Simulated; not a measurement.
# Ge_C-Bi_Si in SiC (F-43m), charge −1, part 2 of 2

How does the lattice of SiC (F-43m) respond to Ge_C-Bi_Si at charge −1, and which states lie at the filling edge? The model is a cell of 54 host atoms with 1 C and 1 Si taken out and 1 Ge and 1 Bi put in.

Plane-wave PAW DFT, r2SCAN; relaxation and single points of a defect supercell at fixed charge in a uniform background.

So far: The starting structure; Relaxing the atoms, r2SCAN.

### Step 3. Levels and charges at this geometry

Level of this step: plane-wave PAW DFT, r2SCAN; single point of a charged defect supercell on the structure relaxed with r2SCAN; PAW set soft_1.

This run also reports how far each state near the gap is spread.

Contents of qm1.point/input.yaml:

```yaml
crystal:
  checkpoint: "../qm1.relax.run"
  host: checkpoint
total_charge: -1
basis:
  ecutwfc: 500
  xc_grid: 2
hamiltonian:
  xc: r2scan
  pseudopotentials: { kind: paw, paw: { folder: soft_1 } }
kpoints:
  mp_grid: { grid: [2, 2, 2], shift: [0.5, 0.5, 0.5] }
scf:
  occupations: { method: fixed }
  max_iter: 80
output:
  forces: true
  eigenvalues: true
  charged_corrections:
    epsilon: 7.06
    static_epsilon: 10.43
    defect_position: [0.375, 0.375, 0.541667]
  eigenstates: { localisation: true }
  populations: true
  band_densities: [{ bands: [v1, v1] }, { bands: [c1, c1] }]
  write_density: true
  write_potential: true
  volumetric_format: npy
checkpoint:
  read: "../qm1.relax.run"
  write: "../qm1.point.run"
  compress: false
  write_wavefunctions: false
  write_every: 100000
```

The run is started by

```console
dft run input.yaml --threads 4 --pin off --max-ram 7536MiB --backend cpu --events-out ev --progress --plain --runs-dir out
```

Numbers of over 12 decimals in the logs are rounded to 6 here.

Log:

```text
[...]
Warning: the atoms were moved onto the symmetric positions of the space group found under crystal.symmetry.tolerance 1.0e-5 (fractional; [...]
Warning: checkpoint.read: the run can stay near the saved state's solution: 49 site(s) moved relative to the saved geometry (max |Δs| = 6.007e-6 fractional); [...]
crystal.checkpoint: the structure is that of <dir>, a `relax` run, at its step 8: its result, under r2scan at a charge of -1 e; 54 atoms read, 0 with a starting moment; crystal.structure_sha256 for this input is
[...]
Crystal: 54 atoms, lattice volume = 558.142 Å³
Basis set: ecut = 500 eV, 14163 PW (Γ), exchange–correlation on 144×144×144 points (8 copies of the dense FFT grid, shifted against one another)
Bands: 173, of which v1, the nominal top of the filled ones, is band 119 counted from 1 (118 counted from 0)
Symmetry: 2 space group operations
[...]
k-points: 3 of 8 (time reversal used)
[...]
SCF iter   1: F=—  HF=-39866.837680 eV  |F-HF|=—  |Δ(HF+E_count)|=         —  Δρ=1.68e-6  dr2=1.40e-8  dr2_τ=2.02e-7  ethr=1.36e-7  ⟨swp⟩=4.0  Hψ=3491  notcnv=0  defer=156
eigensolver tolerance schedule: the retry pair's looser diagonalisation over-reported the residual by 22994.57 of it (diagonalisation noise at an unbounded share of the residual, at the tolerance the schedule requests for it); [...]
[...]
SCF iter   2: F=—  HF=-39866.837446 eV  |F-HF|=—  |Δ(HF+E_count)|=   2.34e-4  Δρ=1.09e-6  dr2=6.58e-9  dr2_τ=6.10e-10  ethr=5.90e-12  ⟨swp⟩=20.3  Hψ=5955  notcnv=0
SCF iter   3: F=-39866.837446 eV  HF=-39866.837446 eV  |F-HF|=1.27e-9  |Δ(HF+E_count)|=  7.06e-10  Δρ=6.54e-7  dr2=2.31e-9  dr2_τ=2.89e-11  ethr=2.77e-12  ⟨swp⟩=6.0  Hψ=2644  notcnv=0
SCF 1 converged in 3 iterations: F = -39866.837446 eV  dr2 = 2.31e-9
[...]
SCF converged after 3 iterations
Free energy (F): -39866.837446 eV
[...]
Internal energy: -39866.837446 eV  (E = F + TS)
E sigma→0 (E₀):  -39866.837446 eV
Fermi energy:    12.554758 eV
[...]
--- Forces (eV/Å), atoms counted from 1 ---
  atom   1  Si     0.00033828     0.00033828     0.00307652
  atom   2  C      0.00151206     0.00151206    -0.00275614
  [... 9 atoms left out ...]
  atom  12  C      0.00176662     0.00880498    -0.00069486
  [... 11 atoms left out ...]
  atom  24  C      0.00880498     0.00176662    -0.00069486
  [... 2 atoms left out ...]
  atom  27  Si     0.01158475     0.01158475    -0.01165241
  atom  28  Ge     0.00013607     0.00013607    -0.01171959
  atom  29  Bi     0.00909421     0.00909421    -0.00362870
  atom  30  C      0.00554466     0.00554466    -0.01243390
  [... 2 atoms left out ...]
  atom  33  Si     0.00553028     0.00504552    -0.00561112
  [... 6 atoms left out ...]
  atom  40  C      0.00409402    -0.00106365    -0.00025324
  [... 4 atoms left out ...]
  atom  45  Si     0.00504552     0.00553028    -0.00561112
  atom  46  C     -0.00002026    -0.00193063    -0.00345222
  [... 8 atoms left out ...]
  max |Σ_I F_I| component: 1.38e-3 eV/Å
--- Charged-cell corrections in eV (Makov–Payne, q = -1.000 e, ε = 7.060 of the electrons, 10.430 with the ions) ---
[...]
E_corr1          = +0.357746  (monopole, q²α_M/2εL)
  F Makov-Payne    = n/a  (the rows are of the electrons' constant alone; dft place-levels tells what screens the charge)
[...]
--- Band table (eV) ---
[...]
[... further k-points left out ...]
--- Löwdin populations: 54 sites ---
  site symbol       q [e]
     0     Si      2.9748
     1      C      4.9942
  [... 9 atoms left out ...]
    11      C      4.9769
  [... 11 atoms left out ...]
    23      C      4.9769
  [... 2 atoms left out ...]
    26     Si      3.1553
    27     Ge     14.2995
    28     Bi     13.8200
    29      C      4.9749
  [... 2 atoms left out ...]
    32     Si      3.1482
  [... 6 atoms left out ...]
    39      C      4.9901
  [... 4 atoms left out ...]
    44     Si      3.1482
    45      C      4.9942
  [... 8 atoms left out ...]
  spilling = 0.010670 (of n_electrons = 238.000000)
--- Band densities, each state counted as filled ---
  window                                       electrons  max residual (eV)  cut levels
  bands: [v1, v1]                               2.000000             2.0e-9           0
  bands: [c1, c1]                               2.000000             1.3e-4           0
```

It took 34 s on 4 threads of Arm Neoverse V2, shared host; peak memory 2.2 GiB.

In the SCF lines HF is the Harris–Foulkes energy and dr2 the Hartree energy of the density residual, in eV; the loop may stop once dr2 is under the threshold and the program's other checks hold. Hψ counts applications of the Hamiltonian.

From eigenstates.tsv, first k-point; energies on the run's zero. The participation number counts the atoms that a state is spread over, of 54; bands count from 0.

```
spin  band  energy (eV)  occupation  participation  largest share on  share
both   113        9.694        2.00           31.9               C14   0.06
both   114        9.707        2.00           30.5                C4   0.05
both   115       10.260        2.00           11.2              Ge28   0.21
both   116       10.781        2.00           12.7              Ge28   0.20
both   117       10.867        2.00           11.5              Ge28   0.17
both   118       12.555        2.00           42.5              Si27   0.06
both   119       12.815        0.00           46.6               Si3   0.04
both   120       12.852        0.00           48.9              Bi29   0.03
both   121       13.331        0.00           40.1              Bi29   0.07
both   122       13.597        0.00           49.6              Si51   0.04
both   123       13.681        0.00           46.2              Si35   0.04
```

Under r2SCAN at the first k-point of a 2×2×2 shifted mesh, the highest filled state is spread over 43 of 54 atoms, and the lowest empty one, 0.26 eV above it, is spread over 47 of 54 atoms.

Valence electrons by atom (Löwdin), nearest atoms first, with the excess over far atoms of the same element, which can also hold differences between inequivalent host sites (the log counts sites from 0):

```
atom  distance from the centre (Å)  electrons  excess
Bi29                          1.05     13.820       -
Ge28                          1.31     14.300       -
 C24                          2.61      4.977  -0.014
 C12                          2.61      4.977  -0.014
 C30                          2.62      4.975  -0.017
Si45                          2.67      3.148   0.181
Si33                          2.67      3.148   0.181
Si27                          2.70      3.155   0.188
```

Smooth density of the highest filled band in the ac plane at fractional y = 0.375, through the centre, with atoms of Si and C and Ge and Bi within 0.45 Å of it.

Values in units of 1e-2 Å⁻³, 13 rows by 16 columns, each cell a mean:
```
0.1 0.2 0.2 0.4 0.5 0.2 0.1 0.1 0.2 0.2 0.2 0.1 0.1 0.2 0.1 0.1
0.2 0.3 0.3 0.3 0.4 0.2 0.2 0.2 0.2 0.2 0.2 0.2 0.3 0.3 0.2 0.1
0.3 0.8 0.4 0.2 0.2 0.2 0.5 0.5 0.2 0.2 0.3 0.5 0.6 0.4 0.3 0.1
0.2 0.6 0.5 0.1 0.3 0.2 0.3 0.7 0.3 0.1 0.1 0.3 0.4 0.3 0.1 0.1
0.1 0.3 0.3 0.2 0.3 0.4 0.1 0.2 0.3 0.3 0.2 0.1 0.3 0.4 0.3 0.2
0.1 0.2 0.3 0.2 0.2 0.2 0.1 0.1 0.2 0.3 0.3 0.1 0.2 0.3 0.3 0.3
0.2 0.4 0.4 0.2 0.1 0.3 0.4 0.4 0.3 0.2 0.2 0.3 0.3 0.2 0.1 0.2
0.4 0.9 0.9 0.3 0.2 0.5 0.7 0.6 0.5 0.2 0.2 0.6 0.8 0.5 0.2 0.2
0.2 0.2 0.3 0.2 0.2 0.4 0.6 0.5 0.4 0.2 0.1 0.2 0.3 0.2 0.2 0.2
0.2 0.3 0.7 1.0 0.6 0.2 0.2 0.2 0.2 0.1 0.2 0.2 0.3 0.6 0.6 0.5
0.3 0.2 0.4 1.0 0.9 0.3 0.8 0.5 0.2 0.2 0.4 0.6 0.3 0.5 0.6 0.4
0.2 0.5 0.3 0.3 0.5 0.2 0.8 1.0 0.3 0.2 0.3 0.7 0.6 0.2 0.4 0.3
0.2 0.3 0.4 0.3 0.2 0.1 0.2 0.2 0.1 0.1 0.2 0.1 0.2 0.2 0.1 0.1
```
Columns run along a (9.2 Å), rows up along c (9.2 Å). Atoms in or near the plane, at fractional coordinates: Si at (0.00, 0.00), C at (0.08, 0.08), Si at (0.00, 0.33), C at (0.07, 0.42), Si at (0.99, 0.67), C at (0.05, 0.76), Si at (0.33, 0.01), C at (0.42, 0.08), Si at (0.32, 0.32), Ge at (0.43, 0.37), Bi at (0.33, 0.68), C at (0.43, 0.76), Si at (0.67, 0.00), C at (0.75, 0.08) and more.

Smooth density of the lowest empty band in the ac plane at fractional y = 0.375, through the centre, with atoms of Si and C and Ge and Bi within 0.45 Å of it.

Ten even steps from '0' (0.04 × 1e-2 Å⁻³) to '9' (3.59 × 1e-2 Å⁻³), each cell a mean:
```
01100000000000000000000000
00000000000000000000000000
00000000010000000000000000
10000000023100000000000011
11210011038610100011100011
11330011016930010002220001
01231001101431000001221000
00110001110011000000110000
00110000011000000000000000
00110000000000000000000000
00000000000000000000000000
00000000000000000000000000
11111000000000000011000000
12332100000000000012210000
01222100011101110001221000
00000000112211100000010000
00000000001121100000111000
00111110000011100000121100
00012221022000000000012110
01001221024310000022001110
01210122016620000024200110
01220012102420011012210010
01121001000000000001100001
11111000000000000000000000
```
Columns run along a (9.2 Å), rows up along c (9.2 Å). Atoms in or near the plane, at fractional coordinates: Si at (0.00, 0.00), C at (0.08, 0.08), Si at (0.00, 0.33), C at (0.07, 0.42), Si at (0.99, 0.67), C at (0.05, 0.76), Si at (0.33, 0.01), C at (0.42, 0.08), Si at (0.32, 0.32), Ge at (0.43, 0.37), Bi at (0.33, 0.68), C at (0.43, 0.76), Si at (0.67, 0.00), C at (0.75, 0.08) and more.

Electrostatic potential energy in the ac plane at fractional y = 0.375, through the centre, with atoms of Si and C and Ge and Bi within 0.45 Å of it. With pseudopotentials it is smooth inside the atoms' cores, unlike the true potential.

Ten even steps from '0' (-34 eV) to '9' (12 eV), each cell a mean:
```
32699962223899852325899732
23699996324799985224899974
66899999877899998767899998
66799999986689999876899999
51378877884138999841389998
62147532466116877751048767
56567400026656732365247523
25888610003788732336788523
23799840001689852324899732
23699974101589985224899963
66899998655799999767899998
86799999877899999976899999
72259999975579999951279999
73017889865556898861038877
56336755775555775565237633
24778632366555673235778523
32699732237766784222699732
22689963237888897422589973
66799997557999999865789998
87799999877899999977899999
83258999962379999952379999
84006876771027877861038767
56325742355226732465137522
25778842325778722337778523
```
Columns run along a (9.2 Å; values clipped at the 3rd and 97th percentile), rows up along c (9.2 Å). Atoms in or near the plane, at fractional coordinates: Si at (0.00, 0.00), C at (0.08, 0.08), Si at (0.00, 0.33), C at (0.07, 0.42), Si at (0.99, 0.67), C at (0.05, 0.76), Si at (0.33, 0.01), C at (0.42, 0.08), Si at (0.32, 0.32), Ge at (0.43, 0.37), Bi at (0.33, 0.68), C at (0.43, 0.76), Si at (0.67, 0.00), C at (0.75, 0.08) and more.

### Step 4. Results

```json
{
  "charge": "−1",
  "total moment": "none, the run has no spin polarisation",
  "energy gained in the first finished relaxation of this state as set up": "15.00 eV, from the randomly displaced start",
  "largest displacement from the ideal sites": "0.37 Å",
  "atoms nearest to the centre": "Bi 1.05, Ge 1.31, C 2.61, C 2.61, C 2.62, Si 2.67, Si 2.67, Si 2.70 Å",
  "highest filled state at the first k-point": "spread over 43 of 54 atoms",
  "lowest empty state at the first k-point": "0.26 eV above it, spread over 47 of 54 atoms"
}
```

At charge −1 the cell relaxes by 15.00 eV from its start (a figure that depends in part on that start) in its first finished relaxation; after the last one (r2SCAN) atoms stand up to 0.37 Å from the ideal sites; at the first k-point the highest filled state is spread over 43 of 54 atoms and the lowest empty one lies 0.26 eV above it. The energy fell by 15.000 eV from the randomly displaced start; against the sites as typed, Ge28 ends farthest off, by 0.37 Å, once the mean shift is taken out. What this leaves open: r2SCAN makes the gap too small and tends to spread out bound carriers; spin–orbit coupling, which can matter with heavy atoms, is left out.

[Logs are printed without paths, hosts, clocks, repeated set-up lines and the standing remarks that a program may print on its own settings, such as how far it seeks lower states.]

[Hosts, paths, dates, database ids (printed as entryN), source tags and the programs' standing remarks are cut or masked in the printed files.]

[A defect's name tells the site on which it was built; relaxed atoms can leave that site.]

[For some hosts the program warned that the k-mesh of the response run may be too coarse for force constants and the static dielectric constant; such warnings are not shown here.]
